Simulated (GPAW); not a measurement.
# MoSe2 (bilayer of trigonal-prismatic sheets, stacked parallel): G0W0 with GPAW, start to end, part 2 of 2

Aim: the G0W0 gap of MoSe2 (bilayer of trigonal-prismatic sheets, stacked parallel) on LDA, step by step.

GPAW 26.7.0; LDA and many-body steps on it, plane waves. Known limits of the many-body steps: not at the basis limit; no spin-orbit coupling.

So far. Step 4 (Bands along the symmetry lines): The gap is 1.442 eV, as in the run before at this level. Step 5 (Empty states on the mesh, 12×12×1 mesh, 317 bands): On this mesh the gap is 1.442 eV.

### Step 6. Screening and self-energy, 12×12×1 mesh, 143 bands, screening to 48 eV

G0W0 replaces the xc potential by the self-energy, built once from these orbitals. Only a window of levels is corrected, while the sums run over the empty bands that the input names.

This step: G0W0 on LDA, plane waves, PAW.

Input file run.py:

```python
import json
import numpy as np
from gpaw.mpi import world
from gpaw.response.g0w0 import G0W0

gw = G0W0('full.gpw',
    filename='gw',
    kpts=[0, 6, 9],
    bands=(24, 28),
    ecut=48,
    nbands=143,
    truncation='2D',
    integrate_gamma='sphere',
    q0_correction=True,
    frequencies={'type': 'nonlinear', 'domega0': 0.15, 'omega2': 15.0},
    eta=0.1,
    nblocksmax=True)
gw.calculate()
res = {mode: {k: v for k, v in r.items() if k != 'sigma_eskwn'}
       for mode, r in gw.all_results.items()}

if world.rank == 0:
    with open('result.json', 'w') as f:
        json.dump(res, f, default=lambda x: x.tolist())
```

On the command line:

```bash
$ mpirun -n 8 gpaw python run.py
```

Numbers of over 12 decimals in the logs are rounded to 6 here.

The log of the run:

```text
Using integrator: PointIntegrator
NonLinearFrequencyDescriptor(from 0.000 to 99.497 eV, 178 points)
Nonperiodic BCs:  [False False  True]
Using integrator: PointIntegrator
NonLinearFrequencyDescriptor(from 0.000 to 99.497 eV, 178 points)
Nonperiodic BCs:  [False False  True]
Applying analytical 2D correction to W:
    Evaluating Gamma point contribution to W on a 21x21x1 grid
  ___  _ _ _
 |   || | | |
 | | || | | |
 |__ ||_____|
 |___|

BZ k-points: Symmetries present (total): 12

  [... matrices ...]
144 k-points: 12 x 12 x 1 Monkhorst-Pack grid + [1/24,1/24,0.000000]
19 k-points in the irreducible part of the Brillouin zone
       k-points in crystal coordinates                weights
   0:    -0.00000000   -0.00000000    0.00000000          1/144
   1:     0.08333333   -0.00000000    0.00000000          6/144
   2:     0.16666667   -0.08333333    0.00000000          6/144
   3:     0.16666667   -0.00000000    0.00000000          6/144
   4:     0.25000000   -0.08333333    0.00000000         12/144
   5:     0.25000000   -0.00000000    0.00000000          6/144
   6:     0.33333333   -0.16666667    0.00000000          6/144
   7:     0.33333333   -0.08333333    0.00000000         12/144
   8:     0.33333333   -0.00000000    0.00000000          6/144
   9:     0.33333333    0.33333333    0.00000000          2/144
          ...
  18:     0.50000000    0.50000000    0.00000000          3/144

Distributing spins, k-points and bands (1 x 3 x 4) over 1 process
Number of blocks: 8

Quasi particle states:
k-points (IBZ indices): [0, 6, 9]
Band range: (24, 28)
  [... matrices ...]
Computational parameters:
Plane wave cut-off: 48 eV
Number of bands: 143
Coulomb cutoff: 2D
Broadening: 0.1 eV

fxc modes: GW
Kernel: RPA
Using full-frequency real axis integration
Summing all q:

Calculating screened Coulomb potential
2D Coulomb truncation
NonLinearFrequencyDescriptor(from 0.000 to 99.497 eV, 178 points)
Removing empty qpoint cache files...

Calculating chi0 body with:
    Ground state adapter containing:
    Number of spins: 1
    Number of kpoints: 144
    Number of irreducible kpoints: 19
    Number of completely occupied states: 26
    Number of partially occupied states: 26
    Occupied states memory: 10.6640625 M / cpu

    Linear response parametrization:
    q_c: [-2.0816681711721685e-17, -2.0816681711721685e-17, 0.0]
    Number of frequency points: 178
    Planewave cutoff: 48.0
    Number of bands: 143
    Number of planewaves: 137
    Broadening (eta): 0.1
    comm.size: 8
    kncomm.size: 1
    blockcomm.size: 8

    Memory estimate of potentially large arrays:
        chi0_wGG: 6.372227 M / cpu
Integrating chi0 body.

Symmetries of q_c:
    Direct symmetries (Uq -> q): 12
    Indirect symmetries (TUq -> q): 12
In total 24 allowed symmetries.

  [... matrices ...]
19 groups of equivalent kpoints. 86.805556% reduction.

Integral kind: spectral function
Integrating chi0 head and wings.

Symmetries of q_c:
    Direct symmetries (Uq -> q): 12
    Indirect symmetries (TUq -> q): 12
In total 24 allowed symmetries.

  [... matrices ...]
19 groups of equivalent kpoints. 86.805556% reduction.

Integral kind: spectral function wings

Calculating chi0 body with:
    Ground state adapter containing:
    Number of spins: 1
    Number of kpoints: 144
    Number of irreducible kpoints: 19
    Number of completely occupied states: 26
    Number of partially occupied states: 26
[... the further q-points ...]

Results:
f:      Occupation numbers
eps:     KS-eigenvalues [eV]
vxc:     KS vxc [eV]
exx:     Exact exchange [eV]
sigma:   Self-energies [eV]
dsigma:  Self-energy derivatives
Z:       Renormalization factors
qp:      QP-energies [eV]

k-point 0 (0): (-0.000, -0.000, 0.000)                GW
band       f     eps     vxc     exx   sigma  dsigma       Z      qp
                                                                   GW
  24   1.000   2.324 -17.376 -18.209   1.601  -0.367   0.732   2.886
  25   1.000   2.763 -18.476 -19.075   1.489  -0.358   0.736   3.419
  26   0.000   5.908 -18.618 -13.857  -2.956  -0.351   0.740   7.245
  27   0.000   5.908 -18.618 -13.857  -2.956  -0.351   0.740   7.245

k-point 1 (6): (0.333, -0.167, 0.000)                GW
band       f     eps     vxc     exx   sigma  dsigma       Z      qp
                                                                   GW
  24   1.000   2.096 -18.708 -19.671   1.903  -0.377   0.726   2.778
  25   1.000   2.185 -18.564 -19.611   1.917  -0.366   0.732   2.821
  26   0.000   4.315 -17.401 -13.096  -2.643  -0.336   0.748   5.559
  27   0.000   4.628 -18.197 -13.716  -2.718  -0.344   0.744   5.940

k-point 2 (9): (0.333, 0.333, 0.000)                GW
band       f     eps     vxc     exx   sigma  dsigma       Z      qp
                                                                   GW
  24   1.000   2.831 -18.794 -18.855   1.128  -0.361   0.735   3.615
  25   1.000   2.874 -18.971 -19.007   1.124  -0.360   0.735   3.673
  26   0.000   4.474 -20.761 -16.090  -2.584  -0.354   0.739   6.016
  27   0.000   4.485 -20.763 -16.097  -2.580  -0.353   0.739   6.026
```

It took 13 min on 8 MPI ranks of Arm Neoverse V1, shared host; peak memory 4.7 GiB.

This step gave:

```
G0W0 gap on the points computed              : 1.886 eV
least direct G0W0 gap on the computed points : 2.343 eV
Z at the valence top                         : 0.7351
Z at the conduction bottom                   : 0.7484
starting gap on the mesh                     : 1.442 eV
k of the valence top                         : 0.3333, 0.3333, 0
k of the conduction bottom                   : 0.3333, -0.1667, 0
```

The gap on the mesh goes from 1.44 eV to 1.89 eV, a correction of +0.44 eV.

Limits: finite bands, cutoff and mesh; no spin-orbit coupling. v1 is the top filled band, c1 the lowest empty one. Levels before and after the correction, in eV, zero at the valence-band top of each column:

```
           conduction bottom  valence top
Kohn-Sham               1.44         0.00
     G0W0               1.89         0.00
```

|  | level | energy (eV) |
| --- | --- | --- |
| Kohn-Sham | (0.333 -0.167 0) v2 | -0.777 |
| Kohn-Sham | (0.333 -0.167 0) v1 | -0.689 |
| Kohn-Sham | (0.333 -0.167 0) c1 | 1.442 |
| Kohn-Sham | (0.333 -0.167 0) c2 | 1.754 |
| Kohn-Sham | (0.333 0.333 0) v2 | -0.042 |
| Kohn-Sham | (0.333 0.333 0) v1 | 0.000 |
| Kohn-Sham | (0.333 0.333 0) c1 | 1.600 |
| Kohn-Sham | (0.333 0.333 0) c2 | 1.611 |
| G0W0 | (0.333 -0.167 0) v2 | -0.895 |
| G0W0 | (0.333 -0.167 0) v1 | -0.852 |
| G0W0 | (0.333 -0.167 0) c1 | 1.886 |
| G0W0 | (0.333 -0.167 0) c2 | 2.267 |
| G0W0 | (0.333 0.333 0) v2 | -0.058 |
| G0W0 | (0.333 0.333 0) v1 | 0.000 |
| G0W0 | (0.333 0.333 0) c1 | 2.343 |
| G0W0 | (0.333 0.333 0) c2 | 2.353 |

### Step 7. Where the time went

Times are wall times on 8 MPI ranks of Arm Neoverse V1, shared host, good to a factor of about two.

| step | time | share | memory (GiB) |
| --- | --- | --- | --- |
| relaxation | 3.1 min | 14 % | 2.1 |
| ground state | 16 s | 1 % | 1.4 |
| bands along the symmetry lines | 25 s | 2 % | 1.5 |
| empty states on the mesh | 4.9 min | 23 % | 12 |
| screening and self-energy | 13 min | 59 % | 4.7 |

### Step 8. What came out

| Quantity | Value |
| --- | --- |
| LDA gap | 1.44 eV, indirect |
| G0W0 gap on the mesh | 1.89 eV |
| GW settings | 12×12×1 mesh, 143 bands, screening to 48 eV, full frequency, Hilbert transform |
| known limits | not at the basis limit; no spin-orbit coupling |

In words: G0W0 moves the gap on the mesh from 1.44 eV to 1.89 eV (+0.44 eV), with Z of 0.74 and 0.75 at the edges. Only 3 of the mesh's irreducible points were corrected, so a valley elsewhere could overtake. The dearest step here is «screening and self-energy». Bands and cutoff are finite, so the gap is not at the basis limit. The miss can reach some tenths of an eV and take either sign; the mesh is an error of its own. These stock PAW sets were not made for GW; the filled d or f shell of Se lies in the frozen core, which bears on start and correction. In the G0W0 run levels were corrected at 3 k points alone, so a gap called «on the mesh» is the least over those, and an edge elsewhere would be missed. The many-body steps are scalar-relativistic: spin-orbit coupling is not in them.

[Paths, hosts, dates, memory and timing lines, banners, echoed tables and standing remarks are left out of the program output.]

[Logs are printed without paths, hosts, clocks, repeated set-up lines and the standing remarks that a program may print on its own settings, such as how far it seeks lower states.]

[Runs of the session that timed out or met a known fault of the program may be left out.]

[Hosts, paths, dates, database ids (printed as entryN), source tags and the programs' standing remarks are cut or masked in the printed files.]
